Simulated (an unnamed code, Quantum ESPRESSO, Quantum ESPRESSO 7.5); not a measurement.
## 2H-ZrBr2, 1 layer: biaxial strain by an ASE script

Aim: band edges, gap and stiffness of 2H-ZrBr2, 1 layer under biaxial strain.

Method: plane-wave DFT, PBE, GBRV ultrasoft pseudopotentials (geometry by the unnamed code with PAW datasets; geometry under PBE), in Quantum ESPRESSO 7.5.

Report form: the programs' logs are mostly left out.

## Step 1: The starting structure

The cell holds 3 atoms: 2 Br and 1 Zr. Cell: a = 3.798 Å, b = 3.798 Å, c = 18.742 Å, α = 90.0°, β = 90.0°, γ = 120.0°. It derives from ZrBr2. Vacuum lies along c.

This sheet is a model structure: its symmetry is held, and its stability is not tested here.

## Step 2: Relaxation with the unnamed code

The geometry comes first, from a plane-wave PAW code, so that the later runs on this slab share one structure.

Contents of input.yaml:

```yaml
crystal:
  lattice:
    - [3.7983, 0.0, 0.0]
    - [-1.89915, 3.2894242912, 0.0]
    - [0.0, 0.0, 18.7415390523]
  atoms:
    - { symbol: Br, position: [0.3333333333, 0.6666666667, 0.4001805817] }
    - { symbol: Zr, position: [0.0, 0.0, 0.5] }
    - { symbol: Br, position: [0.3333333333, 0.6666666667, 0.5998194183] }
kpoints:
  mp_grid: { grid: [12, 12, 1] }
hamiltonian:
  xc: pbe
scf:
  occupations: { method: fermi_dirac, width: 0.05 }
  convergence: { dr2_threshold: 1.0e-08 }
efield:
  axis: 3
  dipole_correction: true
  ramp_position: 0.97
  ramp_width: 0.04
relax:
  f_tol: 0.01
  cell: { fix: [c, alpha, beta] }
output:
  write_potential: true
  write_density: true
  volumetric_format: npy
```

Started as:

```
$ dft run input.yaml --threads 4 --pin off --max-ram 8192MiB --backend cpu --events-out ev --progress --plain --runs-dir out
```

Run time: 11 s. Hardware: 4 threads of Arm Neoverse V1, shared host; peak memory 0.45 GiB.

The steps of the relaxation:

```
step  energy less that of the first step (eV)  largest force component (eV/Å)  pressure (GPa)  volume (Å³)
   1                                   0.0000                          0.8226           -2.67       234.16
   2                                  -0.2920                          0.5040            0.41       211.97
   3                                  -0.3176                          0.1961            0.09       200.42
   4                                  -0.3333                          0.0374           -0.12       206.74
   5                                  -0.3337                          0.0021            0.00       206.00
  6*                                  -0.3327                          0.0022            0.00       206.00
```

Relaxation steps marked * repeat the geometry before them on a plane-wave basis chosen anew for their cell, so energy and pressure can jump there.

Forces are held to the 6 operations that the run works with; a distortion that breaks them can't arise in this run.

```
cell as run  before  after  change
      a (Å)   3.798  3.563  -6.2 %
      b (Å)   3.798  3.563  -6.2 %
```

The atoms that moved most (Å, along periodic axes as changes of fractional coordinates times the final cell, across vacuum about the mean position):

```
atom     dx     dy      dz  length
 Br1  0.000  0.000   0.042   0.042
 Br3  0.000  0.000  -0.042   0.042
```

The relaxed structure:

```xyz
3
Lattice="3.5626 0.0000 0.0000 -1.7813 3.0853 0.0000 0.0000 0.0000 18.7415" Properties=species:S:1:pos:R:3
Br    0.0000    2.0569    7.5418
Zr    0.0000    0.0000    9.3708
Br    0.0000    2.0569   11.1997
```

Read from the output:

```
free energy                                                      : -9754.1408 eV
Fermi energy                                                     : 1.409 eV
gap by band count                                                : 0.9062 eV
symmetry operations                                              : 6
dipole along the normal                                          : 3.68e-5 e·Å
vacuum level at the upper face over a Fermi level inside the gap : 3.308 eV
vacuum level at the lower face over a Fermi level inside the gap : 3.309 eV
```

## Step 3: Running the series

Under ESM bc1 levels count from the vacuum, or from the mean of the two vacuum levels where the sheet has a dipole, so band edges at unlike strains can be compared.

Level of this step: plane-wave DFT, PBE, GBRV ultrasoft pseudopotentials (Quantum ESPRESSO 7.5).

Contents of run.py:

```python
import json
import numpy as np
from ase import Atoms
from ase.calculators.espresso import Espresso, EspressoProfile

profile = EspressoProfile(command='mpirun -n 4 pw.x -nk 4', pseudo_dir='../pseudo')
pseudopotentials = {'Br': 'br_pbe_v1.4.uspp.F.UPF', 'Zr': 'zr_pbe_v1.uspp.F.UPF'}
system = {'ecutwfc': 40, 'ecutrho': 200, 'occupations': 'smearing', 'smearing': 'fd', 'degauss': 0.002}


def calculator(name, kpts, **extra):
    data = dict(control=dict(tprnfor=True, verbosity='high', disk_io='none'),
                system=system | extra,
                electrons=dict(conv_thr=1e-09, mixing_beta=0.4, mixing_mode='plain',
                               electron_maxstep=100))
    return Espresso(profile=profile, directory=name, pseudopotentials=pseudopotentials, kpts=kpts, input_data=data)


def centre(atoms):
    z = atoms.positions[:, 2]
    atoms.positions[:, 2] -= (z.max() + z.min()) / 2  # ESM wants the slab about z = 0
    return atoms

sheet = Atoms(
    ['Br', 'Zr', 'Br'],
    scaled_positions=[
        [0.3333333333, 0.6666666667, 0.4024113421],
        [0.0000000000, 0.0000000000, 0.4999998686],
        [0.3333333333, 0.6666666667, 0.5975887892]],
    cell=[
        [3.562595349652, 0.000000000000, 0.000000000000],
        [-1.781297674826, 3.085298076203, 0.000000000000],
        [0.000000000000, 0.000000000000, 18.741539052300]],
    pbc=True)

rows = []
for strain in [-0.03, -0.015, 0.0, 0.015, 0.03]:
    atoms = sheet.copy()
    atoms.set_cell(sheet.cell.array * [[1 + strain], [1 + strain], [1]], scale_atoms=True)
    atoms = centre(atoms)
    atoms.calc = calculator(f's{strain:+.3f}', (12, 12, 1), assume_isolated='esm', esm_bc='bc1', nbnd=17)
    energy = atoms.get_potential_energy()
    levels = np.array([atoms.calc.get_eigenvalues(kpt=i) for i in range(len(atoms.calc.get_ibz_k_points()))])
    top, bottom = levels[:, 12].max(), levels[:, 13].min()
    direct = (levels[:, 13] - levels[:, 12]).min()
    rows.append([strain, energy, top, bottom, direct])
    print(f'strain {strain:+.3f}: E = {energy:.5f} eV, valence top {top:.3f}, conduction bottom {bottom:.3f}, '
          f'gap {bottom - top:.3f}, least direct gap {direct:.3f} eV')

x, energy, top, bottom, direct = np.array(rows).T
area = np.linalg.norm(np.cross(*sheet.cell[:2]))
stiffness = np.polyfit(x, energy, 2)[0] / area * 16.0218  # C11 + C12, heights clamped
print(f'valence and conduction edges move by {np.polyfit(x, top, 1)[0]:.2f} and {np.polyfit(x, bottom, 1)[0]:.2f} eV per unit biaxial strain')
print(f'C11 + C12 with clamped heights: {stiffness:.1f} N/m')
json.dump(dict(rows=rows, stiffness=stiffness), open('result.json', 'w'))
```

Started as:

```
$ OMP_NUM_THREADS=1 python run.py
```

Numbers from this step:

- biaxial stiffness: 109.8 N/m

The band edge from the vacuum level by biaxial strain:

```
biaxial strain (%)  valence top (eV)  conduction bottom (eV)
             -3.00             -3.59                   -2.76
             -1.50             -3.64                   -2.77
              0.00             -3.70                   -2.79
              1.50             -3.75                   -2.84
              3.00             -3.81                   -2.88
```

The gap by biaxial strain:

```
biaxial strain (%)  on the mesh (eV)  least direct (eV)
             -3.00             0.825               1.63
             -1.50             0.868               1.56
              0.00             0.905               1.49
              1.50             0.919               1.43
              3.00             0.930               1.37
```

The energy over the lowest by biaxial strain:

```
biaxial strain (%)  energy over the lowest (meV)
             -3.00                          74.3
             -1.50                          18.0
              0.00                             0
              1.50                          15.7
              3.00                          61.2
```

## Step 4: The script: PBE, SG15 norm-conserving

Level of this step: plane-wave DFT, PBE, SG15 norm-conserving pseudopotentials (Quantum ESPRESSO 7.5).

run.py, as its differences from the input of step 3:

```diff
@@ -6,4 +6,4 @@
 profile = EspressoProfile(command='mpirun -n 4 pw.x -nk 4', pseudo_dir='../pseudo')
-pseudopotentials = {'Br': 'br_pbe_v1.4.uspp.F.UPF', 'Zr': 'zr_pbe_v1.uspp.F.UPF'}
-system = {'ecutwfc': 40, 'ecutrho': 200, 'occupations': 'smearing', 'smearing': 'fd', 'degauss': 0.002}
+pseudopotentials = {'Br': 'Br_ONCV_PBE-1.2.upf', 'Zr': 'Zr_ONCV_PBE-1.2.upf'}
+system = {'ecutwfc': 60, 'ecutrho': 240, 'occupations': 'smearing', 'smearing': 'fd', 'degauss': 0.002}
```

Started as:

```
$ OMP_NUM_THREADS=1 python run.py
```

This step gave:

```
biaxial stiffness : 110.0 N/m
```

Band edge from the vacuum level against biaxial strain:

```
biaxial strain (%)  valence top (eV)  conduction bottom (eV)
             -3.00             -3.58                   -2.76
             -1.50             -3.64                   -2.77
              0.00             -3.69                   -2.79
              1.50             -3.75                   -2.83
              3.00             -3.80                   -2.87
```

Table of gap by biaxial strain:

```
biaxial strain (%)  on the mesh (eV)  least direct (eV)
             -3.00             0.823               1.64
             -1.50             0.866               1.56
              0.00             0.903               1.49
              1.50             0.917               1.43
              3.00             0.928               1.37
```

Energy over the lowest against biaxial strain:

```
biaxial strain (%)  energy over the lowest (meV)
             -3.00                          76.5
             -1.50                          19.1
              0.00                             0
              1.50                          14.7
              3.00                          59.3
```

## Step 5: By hand

Under equal strain ε in the plane, E = A (C11 + C12) ε². From the points at ±1.5 %: d²E/dε² = (18.04 + 15.70 − 2 × 0.00) meV / 0.015² = 150 eV, and 150/(2 × 10.992 Å²) × 16.02 = 109 N/m.

## Step 6: Summary of results

```
C11 + C12, heights clamped, PBE, GBRV ultrasoft                                   : 110 N/m
gap on the mesh at zero strain, PBE, GBRV ultrasoft                               : 0.91 eV
valence top below the vacuum at zero strain, PBE, GBRV ultrasoft                  : 3.70 eV
shift of the valence top per unit biaxial strain, PBE, GBRV ultrasoft             : -3.7 eV
shift of the conduction bottom per unit biaxial strain, PBE, GBRV ultrasoft       : -2.0 eV
C11 + C12, heights clamped, PBE, SG15 norm-conserving                             : 110 N/m
gap on the mesh at zero strain, PBE, SG15 norm-conserving                         : 0.90 eV
valence top below the vacuum at zero strain, PBE, SG15 norm-conserving            : 3.69 eV
shift of the valence top per unit biaxial strain, PBE, SG15 norm-conserving       : -3.7 eV
shift of the conduction bottom per unit biaxial strain, PBE, SG15 norm-conserving : -2.0 eV
```

The sheet's biaxial stiffness comes to 110 N/m and its gap at zero strain to 0.91 eV (PBE, GBRV ultrasoft). From −3 % to +3 % the gap on the mesh goes from 0.83 to 0.93 eV; it is indirect at every strain. Heights are clamped under strain, which makes a sheet with several atomic planes too stiff. Semilocal gaps are too small. Spin-orbit coupling is left out; depending on the atoms that carry the levels of interest, it can split and shift them by tens to hundreds of meV.

[Logs are printed without paths, hosts, clocks, repeated set-up lines and the standing remarks that a program may print on its own settings, such as how far it seeks lower states.]

[Hosts, paths, dates, database ids (printed as entryN), source tags and the programs' standing remarks are cut or masked in the printed files.]

[Maps of the electrostatic potential energy from the unnamed code leave out the sawtooth potential of an applied field or a dipole correction, so their vacuum need not be flat; planar profiles and work functions include it.]
